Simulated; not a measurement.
# The honeycomb AlN bilayer (AB) between two gates

Aim: screening and gap of the neutral honeycomb AlN bilayer (AB) between oppositely charged gates.

Calculated with an electronic-structure code; plane-wave DFT, PBE-D3(BJ), built-in PAW, in the first sound run; inputs show where later runs differ.

Most raw output is cut from this account.

### 1. The structure

The cell holds 4 atoms: 2 N and 2 Al. Cell: a = 3.130 Å, b = 3.130 Å, c = 37.400 Å, α = 90.0°, β = 90.0°, γ = 120.0°. Regions: layer 1: honeycomb AlN, 2 atoms (1 N and 1 Al); layer 2: honeycomb AlN, 2 atoms (1 N and 1 Al). Vacuum lies along c.

### 2. Relaxation

The starting cell is a guess, so the in-plane lattice and the atoms are relaxed first, with the slab cut off from its images along the normal.

File input.yaml:

```yaml
crystal:
  lattice:
    - [3.13, 0.0, 0.0]
    - [-1.565, 2.7106595138, 0.0]
    - [0.0, 0.0, 37.3999999994]
  atoms:
    - { symbol: "N", position: [0.6666666667, 0.3333333333, 0.4572192513] }
    - { symbol: Al, position: [0.3333333333, 0.6666666667, 0.4572192513] }
    - { symbol: "N", position: [0.0, 0.0, 0.5427807487] }
    - { symbol: Al, position: [0.6666666667, 0.3333333333, 0.5427807487] }
  periodic: [true, true, false]
kpoints:
  mp_grid: { grid: [12, 12, 1] }
hamiltonian:
  xc: pbe
  dispersion: d3bj
scf:
  occupations: { method: fermi_dirac, width: 0.05 }
  convergence: { dr2_threshold: 1.0e-09 }
relax:
  f_tol: 0.004
  max_steps: 90
  cell: {}
output:
  write_potential: true
  write_density: true
  volumetric_format: npy
```

Launch:

```sh
$ dft run input.yaml --threads 2 --pin off --max-ram 4096MiB --backend cpu --events-out ev --progress --plain --runs-dir out
```

Elapsed: 68 s, on 2 threads of Arm Neoverse N1, shared host; peak memory 0.45 GiB; 2.1 min of CPU time.

Step by step:

```
step  energy less that of the first step (eV)  largest force component (eV/Å)  volume (Å³)
   1                                   0.0000                          0.3249       317.32
   2                                  -0.0618                          0.1264       316.82
   3                                  -0.0579                          0.2852       318.29
   4                                  -0.0752                          0.0413       317.50
   5                                  -0.0763                          0.0619       318.15
   6                                  -0.0766                          0.0162       318.12
   7                                  -0.0766                          0.0003       318.12
  8*                                  -0.0769                          0.0003       318.12
```

Relaxation steps marked * repeat the geometry before them on a plane-wave basis chosen anew for their cell, so energy and pressure can jump there. Relaxation step 3 was tried and not accepted.

The run keeps the 6 symmetry operations that it works with, so distortions that break them were not tested.

```
cell as run  before  after  change
      a (Å)   3.130  3.134  +0.1 %
      b (Å)   3.130  3.134  +0.1 %
```

The atoms that moved most (Å, along periodic axes as changes of fractional coordinates times the final cell, across vacuum about the mean position):

```
atom     dx     dy      dz  length
 Al4  0.000  0.000  -0.301   0.301
 Al2  0.000  0.000   0.280   0.280
  N1  0.000  0.000   0.244   0.244
  N3  0.000  0.000  -0.222   0.222
```

The relaxed structure:

```cif
data_structure
_symmetry_space_group_name_H-M 'P 1'
_symmetry_Int_Tables_number 1
_cell_length_a 3.1340
_cell_length_b 3.1340
_cell_length_c 37.4000
_cell_angle_alpha 90.000
_cell_angle_beta 90.000
_cell_angle_gamma 120.000
_cell_volume 318.12
loop_
_atom_site_label
_atom_site_type_symbol
_atom_site_fract_x
_atom_site_fract_y
_atom_site_fract_z
_atom_site_occupancy
N1 N 0.66667 0.33333 0.46374 1
Al2 Al 0.33333 0.66667 0.46469 1
N3 N 0.00000 0.00000 0.53684 1
Al4 Al 0.66667 0.33333 0.53472 1
```

This step gave:

- gap on the k-mesh: 2.648 eV

The lattice constant a goes from 3.130 to 3.134 Å.

### 3. Gated layer, displacement field 0, start network

The slab is cut off from its images along the normal. Two sheets of opposite charge stand for the gates, so the stack stays neutral in a displacement field; barriers ahead of the sheets keep electrons from leaking to them. The uncharged case sets the zero.

The cell differs from the one that the last finished run ended in (c 37.400 → 35.934 Å).

File input.yaml:

```yaml
crystal:
  lattice:
    - [3.1339909017, 0.0, 0.0]
    - [-1.5669954509, 2.7141157361, 0.0]
    - [0.0, 0.0, 35.9339095347]
  atoms:
    - { symbol: "N", position: [0.6666666667, 0.3333333333, 0.4619591972] }
    - { symbol: Al, position: [0.3333333333, 0.6666666667, 0.4629490284] }
    - { symbol: "N", position: [0.0, 0.0, 0.5380408028] }
    - { symbol: Al, position: [0.6666666667, 0.3333333333, 0.5358320083] }
  periodic: [true, true, false]
  symmetry: { detect: true }
kpoints:
  mp_grid: { grid: [30, 30, 1] }
  band_path:
    path: [[0, 0, 0], [0.5, 0, 0], [0.33333333, 0.33333333, 0], [0, 0, 0]]
    npoints: 16
hamiltonian:
  xc: pbe
  dispersion: d3bj
scf:
  occupations: { method: fermi_dirac, width: 0.02585 }
  convergence: { dr2_threshold: 1.0e-10 }
output:
  forces: true
  eigenvalues: true
  dos: { projected: true, e_range: [-3, 3], de: 0.01 }
  write_potential: true
  write_density: true
  volumetric_format: npy
  elf: true
external_charges:
  - { charge: 0, barrier: 10, axis: 3, height: 22.834, sigma: 0.25 }
  - { charge: 0, barrier: 10, axis: 3, height: 13.1, sigma: 0.25 }
```

Run time: 54 s. Hardware: 2 threads; peak memory 0.67 GiB; 1.8 min of CPU time.

This step gave:

```yaml
gap_on_the_k_mesh: 2.736 eV
gap_along_the_path: 2.736 eV
smallest_direct_gap_along_the_path: 3.399 eV
gap_the_smaller_of_path_and_mesh: 2.736 eV
potential_beyond_the_upper_barrier_and_gate_less_the_barrier_from_the_fermi_level: 4.354 eV
```

Running mean over a fixed 2.5 Å (it still follows the layers) of the planar mean; beyond a gate it holds the 10 eV model barrier. Electron's electrostatic potential energy less the Fermi level against z:

z (Å), electron's electrostatic potential energy less the Fermi level (eV) and a bar from the least value:
```
        4       13.4 #############################
        5       13.4 #############################
        6       13.4 #############################
        7       13.4 #############################
        8       13.4 #############################
        9       13.4 #############################
       10       13.4 #############################
       11       13.4 #############################
       12       12.6 ###########################
       13        8.8 #####################
       14        4.7 ###############
       15        1.1 ##########
       16       -4.4 #
       17       -5.3 
       18       -4.2 ##
       19       -4.8 #
       20       -3.2 ###
       21        2.5 ############
       22        6.0 #################
       23       10.0 #######################
       24       13.7 #############################
       25       14.4 ##############################
       26       14.4 ##############################
       27       14.4 ##############################
       28       14.4 ##############################
       29       14.4 ##############################
       30       14.4 ##############################
       31       14.4 ##############################
       32       14.4 ##############################
```

The density of states has structure finer than the step of the table below, so its rows give means over 0.1 eV, whole bins alone (the curve runs from -3 to 3 eV). Peaks (eV: height): -2.77: 6.36, -2.26: 4.02, -2.19: 3.48, -1.56: 9.33, -1.44: 8.30.

Table of density of states by energy, zero at the Fermi level of the run, which the smearing sets inside the gap; means over each step:

```
energy (eV)  density of states (states/eV a cell)
       -2.9                                  3.44
       -2.8                                  3.81
       -2.7                                  3.17
       -2.6                                  2.48
       -2.5                                  2.37
       -2.4                                  1.63
       -2.3                                  2.04
       -2.2                                  1.79
       -2.1                                  1.49
       -2.0                                 0.911
       -1.9                                  1.03
       -1.8                                  1.20
       -1.7                                  1.52
       -1.6                                  4.45
       -1.5                                  5.88
       -1.4                                  2.00
       -1.3                                     0
       -1.2                                     0
       -1.1                                     0
       -1.0                                     0
       -0.9                                     0
       -0.8                                     0
       -0.7                                     0
       -0.6                                     0
       -0.5                                     0
       -0.4                                     0
       -0.3                                     0
       -0.2                                     0
       -0.1                                     0
        0.0                                     0
        0.1                                     0
        0.2                                     0
        0.3                                     0
        0.4                                     0
        0.5                                     0
        0.6                                     0
        0.7                                     0
        0.8                                     0
        0.9                                     0
        1.0                                     0
        1.1                                     0
        1.2                                     0
        1.3                                0.0251
        1.4                                 0.152
        1.5                                 0.168
        1.6                                 0.178
        1.7                                 0.190
        1.8                                 0.203
        1.9                                 0.216
        2.0                                 0.229
        2.1                                 0.244
        2.2                                 0.258
        2.3                                 0.273
        2.4                                 0.289
        2.5                                 0.306
        2.6                                 0.492
        2.7                                  1.06
        2.8                                  1.11
        2.9                                  1.21
```

Projected DOS per atom over height of the atomic layer and energy from the Fermi level. Layers: AlN AlN from below.

Values in states/eV, 22 rows by 2 columns, each cell a mean:
```
0.36 0.17
0.16 0.09
0.08 0.04
0.06 0.04
0.05 0.04
0.04 0.03
0.00 0.00
0.00 0.00
0.00 0.00
0.00 0.00
0.00 0.00
0.00 0.00
0.00 0.00
0.00 0.00
0.00 0.00
0.00 0.00
0.51 1.73
0.23 0.42
0.17 0.48
0.18 0.64
0.45 0.86
0.74 1.03
```
Columns: height of the atomic layer (Å) from 16.6 to 19.3; rows upwards: energy from the Fermi level (eV) from -2.98 to 2.97.

Electronic bands along the path, in eV, zero at the Fermi level of the run, which the smearing sets inside the gap:

```
  point  band 5  band 6  band 7  band 8  band 9  band 10  band 11  band 12
      Γ   -2.85   -2.55   -2.08   -2.08    1.32     3.48     5.17     5.98
halfway   -3.93   -3.27   -2.45   -1.86    3.00     3.99     5.05     6.65
      M   -3.63   -2.83   -2.78   -1.60    2.62     3.97     5.37     5.65
halfway   -4.55   -3.75   -2.60   -1.50    3.05     4.64     5.93     6.22
      K   -5.36   -4.89   -2.36   -1.43    3.27     5.38     5.72     6.74
halfway   -3.93   -3.59   -2.90   -1.71    3.45     4.20     4.92     7.02
      Γ   -2.85   -2.55   -2.08   -2.08    1.32     3.48     5.17     5.98
```

Valence density in the ca plane at fractional y = 0.333, with atoms of N and Al within 0.2 Å of it. It is the smooth field of the valence electrons, not physical close to the nuclei.

Ten steps, logarithmic in the rise over the least value, from '0' (0.0 e/Å³) to '9' (3.6 e/Å³), each cell a mean:
```
00000000000000000013567653334444210000000000
00000000000000000124699864332223210000000000
00000000000000000124799964332222210000000000
00000000000000000124689864333333210000000000
00000000000000000013567643334444210000000000
00000000000000000012344432235554310000000000
00000000000000000012333332235554310000000000
00000000000000000012345432235554310000000000
```
Columns run along c (16.0 Å, from fractional 0.24 to 0.69 of the cell), rows up along a (3.1 Å). Atoms in or near the plane, at fractional coordinates: N at (0.46, 0.67), Al at (0.54, 0.67).

ELF in the ca plane at fractional y = 0.333, with atoms of N and Al within 0.2 Å of it. It is the smooth field of the valence electrons, not physical close to the nuclei.

Ten even steps from '0' (0.00) to '9' (0.84), each cell a mean:
```
00000000000000001247899973235566421000000000
00000000000000001358986885210001210000000000
00000000000000001368951796310000110000000000
00000000000000001357997985210002210000000000
00000000000000000246899973135666421000000000
00000000000000000013556531157887531000000000
00000000000000000011221111257887531000000000
00000000000000000124577641147887531000000000
```
Columns run along c (16.0 Å, from fractional 0.24 to 0.69 of the cell), rows up along a (3.1 Å). Atoms in or near the plane, at fractional coordinates: N at (0.46, 0.67), Al at (0.54, 0.67).

Electrostatic potential energy in the ca plane at fractional y = 0.333, with atoms of N and Al within 0.2 Å of it. With pseudopotentials it is smooth inside the atoms' cores, unlike the true potential.

Ten even steps from '0' (-22 eV) to '9' (10 eV), each cell a mean:
```
99999999999987666666532456541013566666789999
99999999999987666666300045410210356666789999
99999999999987666666200035401430356666789999
99999999999987666666400055410110456666789999
99999999999987666666543455542123566666789999
99999999999987666665432345655455666666789999
99999999999987666665422245665556666666789999
99999999999987666665533455655445666666789999
```
Columns run along c (16.0 Å, from fractional 0.24 to 0.69 of the cell; values clipped at the 3rd and 97th percentile), rows up along a (3.1 Å). Atoms in or near the plane, at fractional coordinates: N at (0.46, 0.67), Al at (0.54, 0.67).

The gap, the smaller of path and mesh, is 2.736 eV.

### 4. Gated layer, displacement field 0.905 V/nm

Changes to input.yaml since step 3:

```diff
@@ -26,3 +26,2 @@
   eigenvalues: true
-  dos: { projected: true, e_range: [-3, 3], de: 0.01 }
   write_potential: true
@@ -30,5 +29,6 @@
   volumetric_format: npy
-  elf: true
 external_charges:
   - { charge: 0, barrier: 10, axis: 3, height: 22.834, sigma: 0.25 }
+  - { charge: -0.004253, axis: 3, height: 24.334, sigma: 0.5 }
   - { charge: 0, barrier: 10, axis: 3, height: 13.1, sigma: 0.25 }
+  - { charge: 0.004253, axis: 3, height: 11.6, sigma: 0.5 }
```

Wall time 73 s (2 threads); peak memory 0.65 GiB; 2.4 min of CPU time.

This step gave:

```yaml
gap_on_the_k_mesh: 2.708 eV
gap_along_the_path: 2.707 eV
smallest_direct_gap_along_the_path: 3.366 eV
gap_the_smaller_of_path_and_mesh: 2.707 eV
potential_beyond_the_upper_barrier_and_gate_less_the_barrier_from_the_fermi_level: 4.713 eV
```

Electronic bands along the path, in eV, zero at the Fermi level of the run, which the smearing sets inside the gap:

```
  point  band 5  band 6  band 7  band 8  band 9  band 10  band 11  band 12
      Γ   -2.86   -2.55   -2.06   -2.06    1.30     3.47     5.14     6.03
halfway   -3.93   -3.28   -2.44   -1.85    2.96     4.00     5.08     6.64
      M   -3.65   -2.85   -2.76   -1.59    2.62     3.94     5.37     5.67
halfway   -4.57   -3.73   -2.61   -1.49    3.04     4.61     5.95     6.22
      K   -5.34   -4.88   -2.37   -1.41    3.26     5.41     5.68     6.69
halfway   -3.94   -3.60   -2.88   -1.70    3.40     4.20     4.97     7.01
      Γ   -2.86   -2.55   -2.06   -2.06    1.30     3.47     5.14     6.03
```

The gap, the smaller of path and mesh, is 2.707 eV.

### 5. Gated layer, displacement field 1.81 V/nm

Changes to input.yaml since step 4:

```diff
@@ -31,4 +31,4 @@
   - { charge: 0, barrier: 10, axis: 3, height: 22.834, sigma: 0.25 }
-  - { charge: -0.004253, axis: 3, height: 24.334, sigma: 0.5 }
+  - { charge: -0.008506, axis: 3, height: 24.334, sigma: 0.5 }
   - { charge: 0, barrier: 10, axis: 3, height: 13.1, sigma: 0.25 }
-  - { charge: 0.004253, axis: 3, height: 11.6, sigma: 0.5 }
+  - { charge: 0.008506, axis: 3, height: 11.6, sigma: 0.5 }
```

The job ended after 72 s (2 threads; peak memory 0.65 GiB; 2.3 min of CPU time).

Electronic bands along the path, in eV, zero at the Fermi level of the run, which the smearing sets inside the gap:

```
  point  band 5  band 6  band 7  band 8  band 9  band 10  band 11  band 12
      Γ   -2.88   -2.54   -2.04   -2.04    1.29     3.47     5.11     6.07
halfway   -3.92   -3.30   -2.42   -1.84    2.93     4.00     5.11     6.62
      M   -3.66   -2.86   -2.75   -1.57    2.62     3.91     5.37     5.69
halfway   -4.58   -3.72   -2.62   -1.47    3.04     4.59     5.97     6.22
      K   -5.33   -4.87   -2.39   -1.39    3.25     5.44     5.64     6.65
halfway   -3.94   -3.61   -2.86   -1.70    3.36     4.20     5.03     6.99
      Γ   -2.88   -2.54   -2.04   -2.04    1.29     3.47     5.11     6.07
```

The gap, the smaller of path and mesh, is 2.677 eV.

### 6. Gated layer, displacement field 2.71 V/nm

Changes to input.yaml since step 5:

```diff
@@ -31,4 +31,4 @@
   - { charge: 0, barrier: 10, axis: 3, height: 22.834, sigma: 0.25 }
-  - { charge: -0.008506, axis: 3, height: 24.334, sigma: 0.5 }
+  - { charge: -0.012759, axis: 3, height: 24.334, sigma: 0.5 }
   - { charge: 0, barrier: 10, axis: 3, height: 13.1, sigma: 0.25 }
-  - { charge: 0.008506, axis: 3, height: 11.6, sigma: 0.5 }
+  - { charge: 0.012759, axis: 3, height: 11.6, sigma: 0.5 }
```

The job ended after 68 s (2 threads; peak memory 0.65 GiB; 2.2 min of CPU time).

The gap, the smaller of path and mesh, is 2.643 eV.

(Continued in part 2 of 2.)

[Logs are printed without paths, hosts, clocks, repeated set-up lines and the standing remarks that a program may print on its own settings, such as how far it seeks lower states.]

[Hosts, paths, dates, database ids (printed as entryN), source tags and the programs' standing remarks are cut or masked in the printed files.]

[Maps of the electrostatic potential energy from the program leave out the sawtooth potential of an applied field or a dipole correction, so their vacuum need not be flat; planar profiles and work functions include it.]
